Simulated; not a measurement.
# Structural relaxation of random alloy of the monoclinic HfO2-TiO2 line, x = 0.5 (96 atoms), part 4 of 4

Aim: bring random alloy of the monoclinic HfO2-TiO2 line, x = 0.5 (96 atoms) to a nearby minimum of the energy and see what moves.

Kohn-Sham DFT, PBE, PAW (set soft_2), plane waves.

The cell: 16 Ti, 16 Hf and 64 O. The host structure and its lattice constant were typed by rule, without a check against the phase diagram. No spin–orbit coupling is included.

So far. Step 6 (K-mesh 3×3×3): Forces differ from those of the single point at the relaxed geometry by 0.072 meV/Å r.m.s. It took 17 s and 11 cycles; the reference's time can't be set against it, since the two runs asked for unlike analyses. Step 7 (Coarser k-mesh (Γ alone)): Forces differ from those of the single point at the relaxed geometry by 8.5 meV/Å r.m.s.; the energy by +2.0 meV/atom and the pressure by +0.040 GPa.

### Step 8. Functional HSE06

HSE06 mixes in a quarter of exact exchange at short range, which counters self-interaction, at a higher cost.

This step: Kohn-Sham DFT, HSE06, PAW (set soft_2), plane waves.

input.yaml

```yaml
crystal:
  lattice:
    - [10.10357, -0.04944, -0.08085]
    - [-0.04992, 10.124, -0.0231]
    - [-1.82647, -0.01482, 10.46012]
  atoms:
    [... the 96 atom lines of step 5 ...]
kpoints:
  mp_grid: { grid: [1, 1, 1] }
hamiltonian:
  xc: hse06
scf:
  occupations: { method: fermi_dirac, width: 0.025 }
output:
  forces: true
  stress: true
  populations: true
  dos:
    method: { smearing: { sigma: 0.08 } }
    de: 0.05
    projected: { site_lists: { Hf: [Hf], O: [O], Ti: [Ti] } }
  eigenvalues: true
```

Run with:

```sh
$ dft run input.yaml --threads 6 --pin off --max-ram 102400MiB --backend cuda --events-out ev --progress --plain --runs-dir out
```

Numbers of over 12 decimals in the logs are rounded to 6 here.

Output:

```text
Warning: output.stress: scf.convergence.dr2_threshold = 1e-7 eV (the SCF's general default) is looser than the 1.6e-9 eV advised for a printed stress (1e-10 eV for each atom of the cell: 96, of which 16 are counted). What an SCF threshold leaves in a stress goes as its square root, and in the free energy as the threshold itself, and one threshold admits the most on a small cell: [...]
Warning: output.stress: scf.exx.energy_threshold = 1e-6 eV is looser than the 1.6e-7 eV advised for a stress under a hybrid functional (1e-8 eV for each atom of the cell: 96, of which 16 are counted). Every SCF of the exchange loop can meet its threshold on dr2 while the loop round them stops early: [...]
exact exchange: scf.exx.singularity resolves to wigner_seitz, which cuts the screened interaction at the faces of the exchange supercell's Wigner-Seitz cell, so that each pair interacts once, at the shortest of its separations (the periodic images that this leaves out come, [...]
[...]
GPU FFT provider: cuFFT
GPU libraries: cuBLAS 13.8.2, cuFFT 12.4.0, cuSOLVER 12.3.4
Crystal: 96 atoms, lattice volume = 1068.424 Å³
Basis set: ecut = 420 eV, 20855 PW (Γ), exchange–correlation on 144×144×144 points (8 copies of the dense FFT grid, shifted against one another)
Bands: 596, of which v1, the nominal top of the filled ones, is band 496 counted from 1 (495 counted from 0)
Symmetry: 1 space group operations
[...]
k-points: 1
[...]
GPU buffer pool allocated for 373248 grid points (all kernels)
[...]
SCF iter   1: F=—  HF=-328001.624662 eV  |F-HF|=—  |Δ(HF+E_count)|=         —  Δρ=4.76e-3  dr2=1.88e-1  ethr=1.77e-3  ⟨swp⟩=6.0  Hψ=2364  notcnv=0
[...]
SCF iter   5: F=—  HF=-328001.658091 eV  |F-HF|=—  |Δ(HF+E_count)|=   2.11e-3  Δρ=3.51e-4  dr2=1.07e-3  ethr=1.14e-7  ⟨swp⟩=4.0  Hψ=2574  notcnv=0
SCF iter   6: F=-328001.658198 eV  HF=-328001.658219 eV  |F-HF|=2.10e-5  |Δ(HF+E_count)|=   1.28e-4  Δρ=1.56e-4  dr2=1.67e-4  ethr=1.08e-7  ⟨swp⟩=6.0  Hψ=1296  notcnv=0
SCF 1 stopped early in 6 iterations: F = -328001.658198 eV  dr2 = 1.67e-4
[...]
GPU FFT provider: cuFFT
GPU libraries: cuBLAS 13.8.2, cuFFT 12.4.0, cuSOLVER 12.3.4
[...]
GPU buffer pool allocated for 373248 grid points (all kernels)
[...]
Exchange kernel: α = 0.2500, screened, ω = 0.2079 Å⁻¹, Wigner–Seitz truncation, v(0) = 917.4956 eV·Å³, q-mesh 1×1×1, nearest image of the exchange supercell L = 10.10 Å, pair-density grid 50×50×54, without the augmentation charges, whose exchange is taken in its separable form (sized by the pseudopotential files, [...]
Frozen-core exchange: fock
SCF iter   1: F=—  HF=-327994.176966 eV  |F-HF|=—  |Δ(HF+E_count)|=         —  Δρ=2.90e-2  dr2=1.35e1  ethr=1.68e-7  ⟨swp⟩=15.0  Hψ=3496  notcnv=0
[...]
SCF iter   8: F=—  HF=-327990.917362 eV  |F-HF|=—  |Δ(HF+E_count)|=   1.20e-4  Δρ=1.60e-4  dr2=3.65e-4  ethr=7.57e-8  ⟨swp⟩=3.0  Hψ=1295  notcnv=0
SCF iter   9: F=-327990.917297 eV  HF=-327990.917320 eV  |F-HF|=2.36e-5  |Δ(HF+E_count)|=   4.13e-5  Δρ=5.60e-5  dr2=1.24e-4  ethr=2.73e-8  ⟨swp⟩=3.0  Hψ=1155  notcnv=0
SCF 2 stopped early in 9 iterations: F = -327990.917297 eV  dr2 = 1.24e-4
  Residual-converged pass: ⟨swp⟩=4.0  Hψ=1836  notcnv=0  max |occ|·‖R‖ = 5.1e-6 eV (tolerance 6.7e-6 eV)  dr2=1.25e-4  dr2_onsite=3.50e-6  max |Δocc| = 0.0e0
[...]
hybrid outer 1: dexx = +7.450e-1 eV, tail = 9.37e-3 eV
GPU FFT provider: cuFFT
GPU libraries: cuBLAS 13.8.2, cuFFT 12.4.0, cuSOLVER 12.3.4
GPU buffer pool allocated for 373248 grid points (all kernels)
[...]
Frozen-core exchange: fock
SCF iter   1: F=—  HF=-327990.890135 eV  |F-HF|=—  |Δ(HF+E_count)|=         —  Δρ=1.64e-4  dr2=2.44e-4  ethr=4.73e-6  ⟨swp⟩=9.0  Hψ=1271  notcnv=0
[...]
SCF iter   9: F=—  HF=-327990.890223 eV  |F-HF|=—  |Δ(HF+E_count)|=   1.05e-8  Δρ=1.06e-6  dr2=2.02e-8  ethr=7.21e-12 (applied; sched 1.84e-12)  ⟨swp⟩=5.0  Hψ=1229  notcnv=0  defer=6
SCF iter  10: F=-327990.890223 eV  HF=-327990.890223 eV  |F-HF|=1.22e-9  |Δ(HF+E_count)|=   3.09e-9  Δρ=3.79e-7  dr2=1.69e-9  ethr=7.00e-12 (applied; sched 1.84e-12)  ⟨swp⟩=4.0  Hψ=1097  notcnv=0  defer=1
SCF 3 converged in 10 iterations: F = -327990.890223 eV  dr2 = 1.69e-9
[...]
hybrid outer 2: dexx = +6.559e-5 eV, tail = 1.14e-6 eV, Δε = 9.37e-3 eV (about 2.10e-4 eV left of the loop's levels), ΔF = 2.47e-2 eV/Å (tail 3.81e-3)
GPU FFT provider: cuFFT
GPU libraries: cuBLAS 13.8.2, cuFFT 12.4.0, cuSOLVER 12.3.4
GPU buffer pool allocated for 373248 grid points (all kernels)
[...]
Frozen-core exchange: fock
SCF iter   1: F=—  HF=-327990.890216 eV  |F-HF|=—  |Δ(HF+E_count)|=         —  Δρ=3.74e-6  dr2=1.66e-7  ethr=5.76e-10  ⟨swp⟩=20.0  Hψ=1777  notcnv=0
[...]
SCF iter   4: F=-327990.890216 eV  HF=-327990.890216 eV  |F-HF|=5.01e-9  |Δ(HF+E_count)|=   5.10e-8  Δρ=7.53e-7  dr2=5.80e-9  ethr=8.60e-12 (applied; sched 1.00e-12)  ⟨swp⟩=3.0  Hψ=1230  notcnv=0
SCF 4 converged in 4 iterations: F = -327990.890216 eV  dr2 = 5.80e-9
[...]
hybrid SCF converged: 3 outer / 23 inner (+6 warm-up), last move |dexx| = 5.77e-8 eV, tail = 1.73e-8 eV
Stability not checked: this state was not tested for a lower state beside it, because the functional holds exact exchange (a hybrid, or Hartree-Fock), whose exchange loop this test does not read (fock_operator; see scf.lower_state_search)
Free energy (F): -327990.890216 eV
Frozen-core exchange: fock
[...]
Internal energy: -327990.890216 eV  (E = F + TS)
E sigma→0 (E₀):  -327990.890216 eV
Fermi energy:    12.573295 eV
[...]
Σ components = -327990.890216   (vs F -327990.890216, Δ=0.00e0)
--- Forces (eV/Å), atoms counted from 1 ---
  atom   1  Ti    -0.21234232     0.13870221    -0.06907127
  atom   2  Hf     0.12815238    -0.04655032     0.13093952
  atom   3  Hf     0.12258258     0.00532169     0.16075172
  atom   4  Hf    -0.09131217    -0.01927026    -0.08793940
[...]
atom  96  O      0.08743756    -0.05608490    -0.15562038
  max |Σ_I F_I| component: 4.20e-5 eV/Å
--- Stress (GPa, compression-positive) ---
       -6.899987      -0.047918      -0.302761
       -0.047918      -6.784943      -0.035356
       -0.302761      -0.035356      -6.565838
  P = ⅓ Tr σ = -6.7503 GPa (-67.503 kbar)
--- Band table (eV) ---
[...]
--- Löwdin populations: 96 sites ---
  site symbol       q [e]
     0     Ti     10.4375
     1     Hf     24.4518
     2     Hf     24.4447
[...]
95      O      6.7576
  spilling = 0.003350 (of n_electrons = 992.000000)
```

Wall time 54 s (1 × NVIDIA H100 80GB HBM3 with 6 threads of AMD EPYC 7R13 (Zen 3), shared host); peak memory 4.9 GiB; 3.4 min of CPU time.

That memory is the host's; the program planned up to 5.2 GiB on the GPU.

The program notes that the exchange threshold is loose for the stress and the SCF threshold is loose for the stress.

Geometry and reference: those of the coarser k-mesh.

Forces differ from the reference by 134 meV/Å r.m.s.; the pressure by -6.8 GPa and the gap by +1.6 eV. It took 12 times the reference's time.

The run gave:

* free energy: -327990.8902 eV
* free energy per atom: -3416.5718 eV/atom
* SCF cycles: 29
* pressure: -6.75 GPa
* r.m.s. force component: 0.137 eV/Å
* longest force: 0.3907 eV/Å
* Fermi energy: 12.57 eV
* gap (highest filled to lowest empty level): 4.334 eV
* spilling of the projection: 0.00335

Length of the force by element and coordination:

```
element  coordination  atoms  mean length of the force (eV/Å)  spread  least   most
     Hf           all     16                            0.175  0.0338  0.124  0.241
      O           all     64                            0.229  0.0713  0.105  0.391
      O             3     32                            0.241  0.0704  0.123  0.356
      O             4     32                            0.216    0.07  0.105  0.391
     Ti           all     16                            0.271  0.0543  0.144  0.344
```

Löwdin charges by element and coordination (they lack the spilled electrons, 0.035 e an atom on average):

```csv
element,coordination,atoms,mean charge (e),spread,least,most
Hf,all,16,1.55,0.0108,1.53,1.57
O,all,64,-0.724,0.0307,-0.771,-0.653
O,3,32,-0.696,0.0162,-0.737,-0.653
O,4,32,-0.751,0.0111,-0.771,-0.729
Ti,all,16,1.55,0.0098,1.53,1.57
```

Density of states as counts of states in windows of 1 eV (from the Fermi level), total and the larger projections:

```csv
from (eV),to (eV),total,O p,Ti d,Hf d,Hf f
-18,-16,0.0,0.0,0.0,0.0,0.0
-16,-15,98.0,0.2,0.0,0.0,97.6
-15,-14,126.0,0.3,0.0,0.1,125.3
-14,-9,0.0,0.0,0.0,0.0,0.0
-9,-8,0.1,0.1,0.0,0.0,0.0
-8,-7,25.9,18.6,1.9,3.5,0.0
-7,-6,89.5,66.0,9.9,9.6,0.1
-6,-5,59.2,46.1,5.7,4.2,0.1
-5,-4,76.0,63.3,5.8,3.8,0.1
-4,-3,82.1,72.4,4.4,3.1,0.1
-3,-2,51.1,47.6,1.6,1.0,0.1
-2,2,0.0,0.0,0.0,0.0,0.0
2,3,48.9,4.2,41.3,1.7,0.0
3,4,51.3,7.0,38.2,3.1,0.0
4,5,52.1,8.7,25.7,13.7,0.0
```

Between -26 and -18 eV lie 128 more states.

The stored curve holds about 736 of the 992 electrons; the rest, give or take the few that broadening carries across the Fermi level, lie in deeper levels below its range.

The levels nearest the highest filled one (over half full), pooled over k-points and spins:

```
level less the highest filled one (eV)  occupation
                                -0.297           2
                                -0.228           2
                                -0.184           2
                                -0.163           2
                               -0.0326           2
                                     0           2
                                  4.33           0
                                  4.37           0
                                  4.46           0
                                  4.51           0
                                  4.51           0
                                  4.57           0
```

### Step 9. Functional r2SCAN (500 eV)

The meta-GGA r2SCAN uses the kinetic energy density as well as the density and its gradient. Besides, the cutoff goes from 420 to 500 eV.

This step: Kohn-Sham DFT, r2SCAN, PAW (set soft_2), plane waves.

input.yaml: that of step 8 with these lines changed.

```diff
@@ -8,5 +8,5 @@
 kpoints:
-  mp_grid: { grid: [1, 1, 1] }
+  mp_grid: { grid: [2, 2, 2] }
 hamiltonian:
-  xc: hse06
+  xc: r2scan
 scf:
```

Output:

```text
[...]
GPU FFT provider: cuFFT
GPU libraries: cuBLAS 13.8.2, cuFFT 12.4.0, cuSOLVER 12.3.4
Crystal: 96 atoms, lattice volume = 1068.424 Å³
Basis set: ecut = 500 eV, 27159 PW (Γ), exchange–correlation on 300×300×320 points (64 copies of the dense FFT grid, shifted against one another)
Bands: 596, of which v1, the nominal top of the filled ones, is band 496 counted from 1 (495 counted from 0)
Symmetry: 1 space group operations
[...]
k-points: 8
[...]
GPU buffer pool allocated for 450000 grid points (all kernels)
[...]
SCF iter   1: F=—  HF=-328358.116763 eV  |F-HF|=—  |Δ(HF+E_count)|=         —  Δρ=2.02e-2  dr2=5.33e0  dr2_τ=6.19e0  ethr=1.77e-3  ⟨swp⟩=5.1  Hψ=15117  notcnv=0  defer=446
[...]
SCF iter  10: F=—  HF=-328359.197403 eV  |F-HF|=—  |Δ(HF+E_count)|=  4.66e-10  Δρ=4.61e-6  dr2=2.40e-7  dr2_τ=2.53e-8  ethr=2.11e-10  ⟨swp⟩=2.0  Hψ=7930  notcnv=0  defer=710
SCF iter  11: F=-328359.197403 eV  HF=-328359.197403 eV  |F-HF|=6.62e-8  |Δ(HF+E_count)|=   2.82e-8  Δρ=2.94e-6  dr2=9.08e-8  dr2_τ=1.33e-8  ethr=1.01e-11  ⟨swp⟩=10.0  Hψ=19445  notcnv=0
SCF 1 converged in 11 iterations: F = -328359.197403 eV  dr2 = 9.08e-8
[...]
SCF converged after 11 iterations
Free energy (F): -328359.197403 eV
[...]
Internal energy: -328359.197403 eV  (E = F + TS)
E sigma→0 (E₀):  -328359.197403 eV
Fermi energy:    12.601665 eV
[...]
Σ components = -328359.197403   (vs F -328359.197403, Δ=0.00e0)
--- Forces (eV/Å), atoms counted from 1 ---
  atom   1  Ti    -0.04823408     0.00532332    -0.04115524
  atom   2  Hf     0.06729867    -0.02888557     0.06214051
  atom   3  Hf     0.06961251     0.00887745     0.08886177
  atom   4  Hf    -0.05041024    -0.01686326    -0.04544957
[...]
atom  96  O      0.08358612     0.04700867    -0.04244643
  max |Σ_I F_I| component: 2.54e-5 eV/Å
--- Stress (GPa, compression-positive) ---
       -5.501208      -0.011934      -0.093666
       -0.011934      -5.475303      -0.012080
       -0.093666      -0.012080      -5.317278
  P = ⅓ Tr σ = -5.4313 GPa (-54.313 kbar)
--- Band table (eV; the first three rows and the last of 8) ---
[...]
--- Löwdin populations: 96 sites ---
  site symbol       q [e]
     0     Ti     10.5321
     1     Hf     24.5065
     2     Hf     24.5000
[...]
95      O      6.7264
  spilling = 0.002999 (of n_electrons = 992.000000)
```

Wall time 10 s (1 × NVIDIA H100 80GB HBM3 with 6 threads); peak memory 3.2 GiB; 26 s of CPU time.

That memory is the host's; the program planned up to 20.6 GiB on the GPU.

Geometry and reference: those of the single point at the relaxed geometry.

Forces differ from those of the single point at the relaxed geometry by 49 meV/Å r.m.s.; the pressure by -5.4 GPa and the gap by +0.36 eV.

### Step 10. Functional PBEsol

PBEsol restores the gradient expansion of exchange for slowly varying densities and usually gives shorter bonds in solids than PBE.

This step: Kohn-Sham DFT, PBEsol, PAW (set soft_2), plane waves.

input.yaml: that of step 9 with these lines changed.

```diff
@@ -10,3 +10,3 @@
 hamiltonian:
-  xc: r2scan
+  xc: pbesol
 scf:
```

Output:

```text
[...]
GPU FFT provider: cuFFT
GPU libraries: cuBLAS 13.8.2, cuFFT 12.4.0, cuSOLVER 12.3.4
Crystal: 96 atoms, lattice volume = 1068.424 Å³
Basis set: ecut = 420 eV, 20855 PW (Γ), exchange–correlation on 144×144×144 points (8 copies of the dense FFT grid, shifted against one another)
Bands: 596, of which v1, the nominal top of the filled ones, is band 496 counted from 1 (495 counted from 0)
Symmetry: 1 space group operations
[...]
k-points: 8
[...]
GPU buffer pool allocated for 373248 grid points (all kernels)
[...]
SCF iter   1: F=—  HF=-325198.365440 eV  |F-HF|=—  |Δ(HF+E_count)|=         —  Δρ=2.04e-2  dr2=3.78e0  ethr=1.77e-3  ⟨swp⟩=4.9  Hψ=15044  notcnv=0  defer=442
[...]
SCF iter  11: F=—  HF=-325197.551294 eV  |F-HF|=—  |Δ(HF+E_count)|=   1.93e-7  Δρ=5.21e-6  dr2=3.24e-7  ethr=5.67e-11  ⟨swp⟩=2.0  Hψ=8024  notcnv=0  defer=712
SCF iter  12: F=-325197.551294 eV  HF=-325197.551294 eV  |F-HF|=1.39e-8  |Δ(HF+E_count)|=   1.14e-8  Δρ=1.81e-6  dr2=3.97e-8  ethr=1.01e-11  ⟨swp⟩=8.0  Hψ=19115  notcnv=0
SCF 1 converged in 12 iterations: F = -325197.551294 eV  dr2 = 3.97e-8
[...]
SCF converged after 12 iterations
Free energy (F): -325197.551294 eV
[...]
Internal energy: -325197.551294 eV  (E = F + TS)
E sigma→0 (E₀):  -325197.551294 eV
Fermi energy:    12.632830 eV
[...]
Σ components = -325197.551294   (vs F -325197.551294, Δ=0.00e0)
--- Forces (eV/Å), atoms counted from 1 ---
  atom   1  Ti    -0.02586275     0.06352267    -0.01184534
  atom   2  Hf     0.00931680     0.04514214     0.04685416
  atom   3  Hf    -0.00197783    -0.05384301     0.05542912
  atom   4  Hf     0.01640357    -0.05340176    -0.02623368
[...]
atom  96  O      0.05445538     0.04329042    -0.03777908
  max |Σ_I F_I| component: 9.80e-5 eV/Å
--- Stress (GPa, compression-positive) ---
       -7.104846      -0.003045      -0.429327
       -0.003045      -6.978198      -0.026992
       -0.429327      -0.026992      -7.153075
  P = ⅓ Tr σ = -7.0787 GPa (-70.787 kbar)
--- Band table (eV; the first three rows and the last of 8) ---
[...]
--- Löwdin populations: 96 sites ---
  site symbol       q [e]
     0     Ti     10.6456
     1     Hf     24.6355
     2     Hf     24.6297
[...]
95      O      6.6640
  spilling = 0.003004 (of n_electrons = 992.000000)
```

Run time: 7.5 s. Hardware: 1 × NVIDIA H100 80GB HBM3 with 6 threads; peak memory 2.7 GiB.

That memory is the host's; the program planned up to 18.7 GiB on the GPU.

Geometry and reference: those of the single point at the relaxed geometry.

Forces differ from those of the single point at the relaxed geometry by 47 meV/Å r.m.s.; the pressure by -7.1 GPa and the gap by -0.026 eV.

### Step 11. Cost against change

Each row is set against the single point at the relaxed geometry (Kohn-Sham DFT, PBE, PAW (set soft_2), plane waves; r.m.s. force component 0.00183 eV/Å). Energies are set beside the reference only for runs with its functional, potentials and electron count. Times are for 1 × NVIDIA H100 80GB HBM3 with 6 threads of AMD EPYC 7R13 (Zen 3), shared host. The reference's time includes grids, which some other runs skip.

| run | Δ force, r.m.s. (meV/Å) | Δ energy (meV/atom) | Δ pressure (GPa) | Δ gap (eV) | cycles | time | host memory (GiB) | planned on the GPU (GiB) |
| --- | --- | --- | --- | --- | --- | --- | --- | --- |
| reference | - | - | - | - | 11 | 12 s | 2.7 | 19 |
| k-mesh 3×3×3 | 0.072 | -0.0092 | -9.0e-4 | 0.0011 | 11 | 17 s | 2.8 | 30 |
| coarser k-mesh (Γ alone) | 8.48 | 2.00 | 0.0396 | 0.004 | 11 | 4.6 s | 1.2 | 4.4 |
| functional r2SCAN (500 eV) | 49.1 | - | -5.44 | 0.365 | 11 | 10 s | 3.2 | 21 |
| functional PBEsol | 47.3 | - | -7.09 | -0.0262 | 12 | 7.5 s | 2.7 | 19 |

### Step 12. Summary of results

```yaml
energy_change_in_the_relaxation: -60.74 meV/atom
r_m_s_displacement: 0.202 Å
largest_displacement: 0.504 Å
free_energy_per_atom: -3416.6845 eV/atom
density: 7.22 g/cm³
pressure: 0.01232 GPa
r_m_s_force_component: 0.00183 eV/Å
spacing_of_highest_filled_and_lowest_empty_level: 2.747 eV
wall_time_of_the_8_dft_runs: 2.7 min
```

Relaxation lowers the energy by 60.7 meV/atom and moves atoms by 0.20 Å r.m.s.; the r.m.s. force component goes from 0.84 to 0.0018 eV/Å. Displacements are taken in the final cell, so they leave out its strain. By the final cutoffs no bond was broken or made. The cell grew by 3.0 % in volume. From the first step to the last the energy fell by 5.831 eV, across changes of basis, and the largest move was 0.50 Å (O82). The O-Hf bonds change most in mean length: from 2.098 Å (spread 0.079) to 2.149 Å (spread 0.092). Counting bonds as in the table, all Hf atoms have 7, 50 % of O atoms have 3 and as many 4 and all Ti atoms have 7 bonded neighbours. Filled and empty levels are parted by 2.75 eV (on the run's k-points); a semilocal functional tends to put such gaps too low.

Among the changes of functional, dispersion, potentials or spin set against this reference, functional r2SCAN (500 eV) moves the forces most, by 49 meV/Å r.m.s.

[Logs are printed without paths, hosts, clocks, repeated set-up lines and the standing remarks that a program may print on its own settings, such as how far it seeks lower states.]

[Hosts, paths, dates, database ids (printed as entryN), source tags and the programs' standing remarks are cut or masked in the printed files.]
